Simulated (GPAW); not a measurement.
## Local fields in the sheet polarisability of AlN (honeycomb monolayer)

Wanted: the sheet polarisability of AlN (honeycomb monolayer), with cost.

Main program and level: GPAW 26.7.0; LDA and many-body steps on it, plane waves.

## (1) Starting point

The cell holds 2 atoms: 1 Al and 1 N. Its edges and angles: a = 3.092 Å, b = 3.092 Å, c = 11.400 Å, α = 90.0°, β = 90.0°, γ = 120.0°. Vacuum lies along c.

As a file:

```xyz
2
Lattice="3.0918 0.0000 0.0000 -1.5459 2.6776 0.0000 0.0000 0.0000 11.4000" Properties=species:S:1:pos:R:3
Al    0.0000    1.7851    5.7000
N     1.5459    0.8925    5.7000
```

The structure was relaxed with LDA. The runs that relaxed it are not among those shown.

## (2) Empty states on the mesh, 24×24×1 mesh, 125 bands

This step: GPAW 26.7.0; DFT, LDA, plane waves, PAW.

The sums over transitions need many empty states on a uniform mesh; this step solves for them.

Input file run.py:

```python
import json
import numpy as np
from gpaw.mpi import world
from gpaw import GPAW

calc = GPAW('gs.gpw').fixed_density(kpts={'size': (24, 24, 1), 'gamma': True},
    nbands=145,
    convergence={'bands': 125},
    txt='nscf.txt')
calc.write('full.gpw', mode='all')
res = {}
kpts = calc.get_ibz_k_points()
res['kpts'] = kpts
res['eigenvalues'] = [calc.get_eigenvalues(kpt=k) for k in range(len(kpts))]
res['n_electrons'] = calc.get_number_of_electrons()

if world.rank == 0:
    with open('result.json', 'w') as f:
        json.dump(res, f, default=lambda x: x.tolist())
```

On the command line:

```console
> mpirun -n 4 gpaw python run.py
```

Numbers of over 12 decimals in the logs are rounded to 6 here.

The program printed:

```text
Diagonalizing LCAO Hamiltonian
Converting LCAO to pw mode
convergence criteria:
- Maximum integral of absolute [eigenst]ate change: 4e-08 eV^2 / valence electron
maximum number of iterations: 100

SCF iterations
|iter     |     time |      energy | eigst |  dens |
|iter:   1|  |             | +4.79 |       |
|iter:   2|  |             | +3.56 |       |
|iter:   3|  |             | +2.42 |       |
[...]
|iter:  15|  |             | -6.98 |       |
|iter:  16|  |             | -7.27 |       |
|iter:  17|  |             | -7.60c|       |
SCF steps: 17
  __  _  _
 | _ |_)|_||  |
 |__||  | ||/\| - 26.7.0

Input parameters:
  mode=PW(ecut=600.0),
  convergence={'bands': 125},
  gpts=array([18, 18, 70]),
  kpts=MonkhorstPack(size=(24, 24, 1), gamma=True),
  maxiter=100,
  nbands=145,
  occupations=Occupations(name='fermi-dirac', width=0.001, fixmagmom=False),
  parallel={},
  xc=XC(name='LDA')
# Writing to full.gpw (mode='all')
  [... matrices ...]

timing:  # [seconds]
  Total: 0.121  # ━━━━━━━━━━━━━━━━━━━━━━━━━━━━━━━━━━━━━━━━━━━━━━━━━━━━━━━━━━━
```

It took 3.2 min on 4 MPI ranks of Arm Neoverse V2, shared host; peak memory 1.2 GiB; 13 min of CPU time.

This step gave:

```yaml
gap: 3.003 eV
k_of_the_valence_top: 0.3333, 0.3333, 0
k_of_the_conduction_bottom: 0, 0, 0
least_direct_gap: 3.697 eV
k_points_computed: 61
lowest_point_of_the_top_converged_band_above_the_valence_top: 65.7277 eV
```

On this mesh the gap is 3.003 eV.

## (3) RPA response

The response function is computed on a frequency grid, with local fields up to the given cutoff.

This step: linear response, RPA, on LDA, plane waves, PAW.

Input file run.py:

```python
import json
import numpy as np
from gpaw.mpi import world
from gpaw.response.df import DielectricFunction

df = DielectricFunction('full.gpw',
    ecut=50,
    nbands=125,
    eta=0.2,
    frequencies={'type': 'nonlinear', 'domega0': 0.05, 'omega2': 10.0},
    intraband=False,
    truncation='2D',
    txt='df.txt')
res = {'optical': {}, 'eels': []}
for d in 'x':
    y0, y = df.get_polarizability(direction=d, xc='RPA', filename=None)
    res['optical'][d] = [y0.real, y0.imag, y.real, y.imag]
res['w'] = df.get_frequencies()
for q_c in [[0.0416666667, 0, 0], [0.25, 0, 0], [0.5, 0, 0], [0.75, 0, 0], [1.25, 0, 0]]:
    res['eels'].append(df.get_eels_spectrum(q_c=q_c, xc='RPA', filename=None))

if world.rank == 0:
    with open('result.json', 'w') as f:
        json.dump(res, f, default=lambda x: x.tolist())
```

On the command line:

```console
> mpirun -n 4 gpaw python run.py
```

The program printed:

```text
Using integrator: PointIntegrator
NonLinearFrequencyDescriptor(from 0.000 to 85.992 eV, 378 points)
Nonperiodic BCs:  [False False  True]
Using integrator: PointIntegrator
NonLinearFrequencyDescriptor(from 0.000 to 85.992 eV, 378 points)
Nonperiodic BCs:  [False False  True]

Calculating chi0 body with:
    Ground state adapter containing:
    Number of spins: 1
    Number of kpoints: 576
    Number of irreducible kpoints: 61
    Number of completely occupied states: 4
    Number of partially occupied states: 4
    Occupied states memory: 1.38427734375 M / cpu

    Linear response parametrization:
    q_c: [0.0, 0.0, 0.0]
    Number of frequency points: 378
    Planewave cutoff: 50.0
    Number of bands: 125
    Number of planewaves: 79
    Broadening (eta): 0.2
    comm.size: 4
    kncomm.size: 4
    blockcomm.size: 1

    Memory estimate of potentially large arrays:
        chi0_wGG: 35.996979 M / cpu
Integrating chi0 body.

Symmetries of q_c:
    Direct symmetries (Uq -> q): 12
    Indirect symmetries (TUq -> q): 12
In total 24 allowed symmetries.

  [... matrices ...]
61 groups of equivalent kpoints. 89.409722% reduction.

Integral kind: spectral function

Calculating chi0 optical extensions with:
    Ground state adapter containing:
    Number of spins: 1
    Number of kpoints: 576
    Number of irreducible kpoints: 61
    Number of completely occupied states: 4
    Number of partially occupied states: 4
    Occupied states memory: 1.38427734375 M / cpu

    Linear response parametrization:
    Number of frequency points: 378
    Planewave cutoff: 50.0
    Number of bands: 125
    Number of planewaves: 79
    Broadening (eta): 0.2
Integrating chi0 head and wings.

Symmetries of q_c:
    Direct symmetries (Uq -> q): 12
    Indirect symmetries (TUq -> q): 12
In total 24 allowed symmetries.

  [... matrices ...]
61 groups of equivalent kpoints. 89.409722% reduction.

Integral kind: spectral function wings

Calculating chi0 body with:
    Ground state adapter containing:
    Number of spins: 1
    Number of kpoints: 576
    Number of irreducible kpoints: 61
    Number of completely occupied states: 4
    Number of partially occupied states: 4
    Occupied states memory: 1.38427734375 M / cpu

    Linear response parametrization:
    q_c: [0.0416666667, 0.0, 0.0]
    Number of frequency points: 378
    Planewave cutoff: 50.0
    Number of bands: 125
    Number of planewaves: 73
    Broadening (eta): 0.2
    comm.size: 4
    kncomm.size: 4
    blockcomm.size: 1

    Memory estimate of potentially large arrays:
        chi0_wGG: 30.736725 M / cpu
Integrating chi0 body.

Symmetries of q_c:
    Direct symmetries (Uq -> q): 4
    Indirect symmetries (TUq -> q): 0
In total 4 allowed symmetries.

  [... matrices ...]
300 groups of equivalent kpoints. 47.916667% reduction.

Integral kind: spectral function

[... 4 further calls ...]
```

It took 89 s on 4 MPI ranks; peak memory 1.5 GiB.

Numbers from this step:

```yaml
static_polarisability_of_the_sheet_a: 0.8441
the_same_without_local_fields: 0.9257
```

The static value is 0.84.

The Im polarisability of the sheet has structure finer than the step of the table below, so its rows give means over 1 eV, whole bins alone (the curve runs from 0 to 39.8 eV). Peaks (eV: height): xx, no local fields 6.0: 2.72, 10.2: 1.51; xx, local fields 6.0: 2.21, 10.2: 1.25.

RPA, broadening 0.2 eV. Im polarisability of the sheet against photon energy; means over each step:

| photon energy (eV) | xx, no local fields (Å) | xx, local fields (Å) |
| --- | --- | --- |
| 1 | 0.00875 | 0.00806 |
| 2 | 0.0224 | 0.0209 |
| 3 | 0.0743 | 0.0723 |
| 4 | 0.398 | 0.410 |
| 5 | 0.639 | 0.566 |
| 6 | 2.09 | 1.74 |
| 7 | 1.17 | 1.16 |
| 8 | 0.920 | 0.893 |
| 9 | 0.844 | 0.750 |
| 10 | 1.28 | 1.06 |
| 11 | 0.903 | 0.765 |
| 12 | 0.707 | 0.594 |
| 13 | 0.700 | 0.675 |
| 14 | 0.406 | 0.422 |
| 15 | 0.322 | 0.330 |
| 16 | 0.227 | 0.256 |
| 17 | 0.168 | 0.185 |
| 18 | 0.125 | 0.138 |
| 19 | 0.0996 | 0.108 |
| 20 | 0.0786 | 0.0853 |
| 21 | 0.0781 | 0.0780 |
| 22 | 0.0650 | 0.0621 |
| 23 | 0.0550 | 0.0518 |
| 24 | 0.0532 | 0.0467 |
| 25 | 0.0485 | 0.0389 |
| 26 | 0.0594 | 0.0449 |
| 27 | 0.0600 | 0.0467 |
| 28 | 0.0666 | 0.0476 |
| 29 | 0.0639 | 0.0437 |
| 30 | 0.0763 | 0.0470 |
| 31 | 0.0651 | 0.0570 |
| 32 | 0.0462 | 0.0590 |
| 33 | 0.0308 | 0.0421 |
| 34 | 0.0360 | 0.0402 |
| 35 | 0.0325 | 0.0445 |
| 36 | 0.0305 | 0.0388 |
| 37 | 0.0290 | 0.0398 |
| 38 | 0.0262 | 0.0353 |
| 39 | 0.0263 | 0.0343 |

## (4) RPA response, fewer bands (24×24×1 mesh, 9 bands, screening to 50 eV, broadening 0.2 eV)

run.py, as its differences from that of step 3:

```diff
@@ -7,3 +7,3 @@
     ecut=50,
-    nbands=125,
+    nbands=9,
     eta=0.2,
@@ -18,3 +18,3 @@
 res['w'] = df.get_frequencies()
-for q_c in [[0.0416666667, 0, 0], [0.25, 0, 0], [0.5, 0, 0], [0.75, 0, 0], [1.25, 0, 0]]:
+for q_c in []:
     res['eels'].append(df.get_eels_spectrum(q_c=q_c, xc='RPA', filename=None))
```

On the command line:

```console
> mpirun -n 4 gpaw python run.py
```

The program printed:

```text
Using integrator: PointIntegrator
NonLinearFrequencyDescriptor(from 0.000 to 24.663 eV, 245 points)
Nonperiodic BCs:  [False False  True]
Using integrator: PointIntegrator
NonLinearFrequencyDescriptor(from 0.000 to 24.663 eV, 245 points)
Nonperiodic BCs:  [False False  True]

Calculating chi0 body with:
    Ground state adapter containing:
    Number of spins: 1
    Number of kpoints: 576
    Number of irreducible kpoints: 61
    Number of completely occupied states: 4
    Number of partially occupied states: 4
    Occupied states memory: 1.38427734375 M / cpu

    Linear response parametrization:
    q_c: [0.0, 0.0, 0.0]
    Number of frequency points: 245
    Planewave cutoff: 50.0
    Number of bands: 9
    Number of planewaves: 79
    Broadening (eta): 0.2
    comm.size: 4
    kncomm.size: 4
    blockcomm.size: 1

    Memory estimate of potentially large arrays:
        chi0_wGG: 23.331375 M / cpu
Integrating chi0 body.

Symmetries of q_c:
    Direct symmetries (Uq -> q): 12
    Indirect symmetries (TUq -> q): 12
In total 24 allowed symmetries.

  [... matrices ...]
61 groups of equivalent kpoints. 89.409722% reduction.

Integral kind: spectral function

Calculating chi0 optical extensions with:
    Ground state adapter containing:
    Number of spins: 1
    Number of kpoints: 576
    Number of irreducible kpoints: 61
    Number of completely occupied states: 4
    Number of partially occupied states: 4
    Occupied states memory: 1.38427734375 M / cpu

    Linear response parametrization:
    Number of frequency points: 245
    Planewave cutoff: 50.0
    Number of bands: 9
    Number of planewaves: 79
    Broadening (eta): 0.2
Integrating chi0 head and wings.

Symmetries of q_c:
    Direct symmetries (Uq -> q): 12
    Indirect symmetries (TUq -> q): 12
In total 24 allowed symmetries.

  [... matrices ...]
61 groups of equivalent kpoints. 89.409722% reduction.

Integral kind: spectral function wings
```

Wall time 3.3 s (4 MPI ranks); peak memory 0.87 GiB; 13 s of CPU time.

This step gave:

| Quantity | Value |
| --- | --- |
| static polarisability of the sheet (Å) | 0.7537 |
| the same without local fields | 0.7901 |

## (5) RPA response, scissors (24×24×1 mesh, 125 bands, screening to 50 eV, broadening 0.2 eV)

run.py, as its differences from that of step 4:

```diff
@@ -7,3 +7,3 @@
     ecut=50,
-    nbands=9,
+    nbands=125,
     eta=0.2,
@@ -12,2 +12,3 @@
     truncation='2D',
+    eshift=1.5,
     txt='df.txt')
```

On the command line:

```console
> mpirun -n 4 gpaw python run.py
```

The program printed:

```text
Using integrator: PointIntegrator
NonLinearFrequencyDescriptor(from 0.000 to 85.992 eV, 378 points)
Nonperiodic BCs:  [False False  True]
Using integrator: PointIntegrator
NonLinearFrequencyDescriptor(from 0.000 to 85.992 eV, 378 points)
Nonperiodic BCs:  [False False  True]

Calculating chi0 body with:
    Ground state adapter containing:
    Number of spins: 1
    Number of kpoints: 576
    Number of irreducible kpoints: 61
    Number of completely occupied states: 4
    Number of partially occupied states: 4
    Occupied states memory: 1.38427734375 M / cpu

    Linear response parametrization:
    q_c: [0.0, 0.0, 0.0]
    Number of frequency points: 378
    Planewave cutoff: 50.0
    Number of bands: 125
    Number of planewaves: 79
    Broadening (eta): 0.2
    comm.size: 4
    kncomm.size: 4
    blockcomm.size: 1

    Memory estimate of potentially large arrays:
        chi0_wGG: 35.996979 M / cpu
Integrating chi0 body.

Symmetries of q_c:
    Direct symmetries (Uq -> q): 12
    Indirect symmetries (TUq -> q): 12
In total 24 allowed symmetries.

  [... matrices ...]
61 groups of equivalent kpoints. 89.409722% reduction.

Integral kind: spectral function

Calculating chi0 optical extensions with:
    Ground state adapter containing:
    Number of spins: 1
    Number of kpoints: 576
    Number of irreducible kpoints: 61
    Number of completely occupied states: 4
    Number of partially occupied states: 4
    Occupied states memory: 1.38427734375 M / cpu

    Linear response parametrization:
    Number of frequency points: 378
    Planewave cutoff: 50.0
    Number of bands: 125
    Number of planewaves: 79
    Broadening (eta): 0.2
Integrating chi0 head and wings.

Symmetries of q_c:
    Direct symmetries (Uq -> q): 12
    Indirect symmetries (TUq -> q): 12
In total 24 allowed symmetries.

  [... matrices ...]
61 groups of equivalent kpoints. 89.409722% reduction.

Integral kind: spectral function wings
```

Elapsed: 10 s, on 4 MPI ranks; peak memory 1.4 GiB.

Numbers from this step:

```yaml
static_polarisability_of_the_sheet_a: 0.7055
the_same_without_local_fields: 0.7701
```

The static value is 0.71.

The Im polarisability of the sheet has structure finer than the step of the table below, so its rows give means over 1 eV, whole bins alone (the curve runs from 0 to 39.8 eV). Peaks (eV: height): xx, no local fields 7.4: 2.69, 11.6: 1.47; xx, local fields 7.6: 2.19, 11.8: 1.22.

RPA, broadening 0.2 eV. The Im polarisability of the sheet by photon energy; means over each step:

```
photon energy (eV)  xx, no local fields (Å)  xx, local fields (Å)
                 1                  0.00430               0.00393
                 2                  0.00968               0.00888
                 3                   0.0183                0.0169
                 4                   0.0390                0.0368
                 5                    0.221                 0.224
                 6                    0.469                 0.474
                 7                     1.48                  1.14
                 8                     1.65                  1.57
                 9                     1.07                  1.06
                10                    0.770                 0.719
                11                     1.06                 0.899
                12                     1.19                  1.01
                13                    0.737                 0.626
                14                    0.761                 0.670
                15                    0.531                 0.556
                16                    0.349                 0.355
                17                    0.284                 0.312
                18                    0.189                 0.213
                19                    0.148                 0.165
                20                    0.109                 0.119
                21                   0.0894                0.0987
                22                   0.0767                0.0804
                23                   0.0722                0.0707
                24                   0.0597                0.0569
                25                   0.0543                0.0506
                26                   0.0499                0.0419
                27                   0.0508                0.0396
                28                   0.0645                0.0503
                29                   0.0614                0.0452
                30                   0.0648                0.0476
                31                   0.0708                0.0441
                32                   0.0732                0.0536
                33                   0.0567                0.0604
                34                   0.0360                0.0532
                35                   0.0325                0.0382
                36                   0.0359                0.0449
                37                   0.0301                0.0416
                38                   0.0310                0.0405
                39                   0.0266                0.0377
```

## (6) RPA response, more bands than the file holds (24×24×1 mesh, 375 bands, screening to 30 eV, broadening 0.2 eV)

run.py, as its differences from that of step 5:

```diff
@@ -6,4 +6,4 @@
 df = DielectricFunction('full.gpw',
-    ecut=50,
-    nbands=125,
+    ecut=30,
+    nbands=375,
     eta=0.2,
@@ -12,3 +12,2 @@
     truncation='2D',
-    eshift=1.5,
     txt='df.txt')
```

On the command line:

```console
> mpirun -n 4 gpaw python run.py
```

The program printed:

```text

--- the script ended with ---
AssertionError: (375, 145)
```

It took 12 s on 4 MPI ranks; peak memory 0.64 GiB.

The run stopped with an error after 12 s.

The fault put into this input: more bands than the file holds.

## (7) The runs together

Times are wall times on 4 MPI ranks of Arm Neoverse V2, shared host, good to a factor of about two.

The polarisability of a sheet is α = (ε − 1) L / 4π, with L the height of the cell, and does not depend on L.

```
                                                                                     run  static polarisability (Å)  without local fields   time
                                                                            RPA response                       0.84                  0.93   89 s
RPA response, fewer bands (24×24×1 mesh, 9 bands, screening to 50 eV, broadening 0.2 eV)                       0.75                  0.79  3.3 s
 RPA response, scissors (24×24×1 mesh, 125 bands, screening to 50 eV, broadening 0.2 eV)                       0.71                  0.77   10 s
```

## (8) Summary of results

* RPA response: static polarisability (Å) 0.84
* RPA response, fewer bands (24×24×1 mesh, 9 bands, screening to 50 eV, broadening 0.2 eV): static polarisability (Å) 0.75
* RPA response, scissors (24×24×1 mesh, 125 bands, screening to 50 eV, broadening 0.2 eV): static polarisability (Å) 0.71

In the optical limit the electronic static polarisability (Å) is 0.84, against 0.93 without local fields. RPA response, fewer bands (24×24×1 mesh, 9 bands, screening to 50 eV, broadening 0.2 eV): static polarisability (Å) = 0.75. RPA response, scissors (24×24×1 mesh, 125 bands, screening to 50 eV, broadening 0.2 eV): static polarisability (Å) = 0.71. ε(0) converges slowly with a Γ-centred mesh, and this one is not shown settled. Unless a shift is named, the levels are those of the density functional, and only a kernel with a long-range part can bind an exciton.

[Paths, hosts, dates, memory and timing lines, banners, echoed tables and standing remarks are left out of the program output.]

[Logs are printed without paths, hosts, clocks, repeated set-up lines and the standing remarks that a program may print on its own settings, such as how far it seeks lower states.]

[Runs of the session that timed out or met a known fault of the program may be left out.]

[Hosts, paths, dates, database ids (printed as entryN), source tags and the programs' standing remarks are cut or masked in the printed files.]
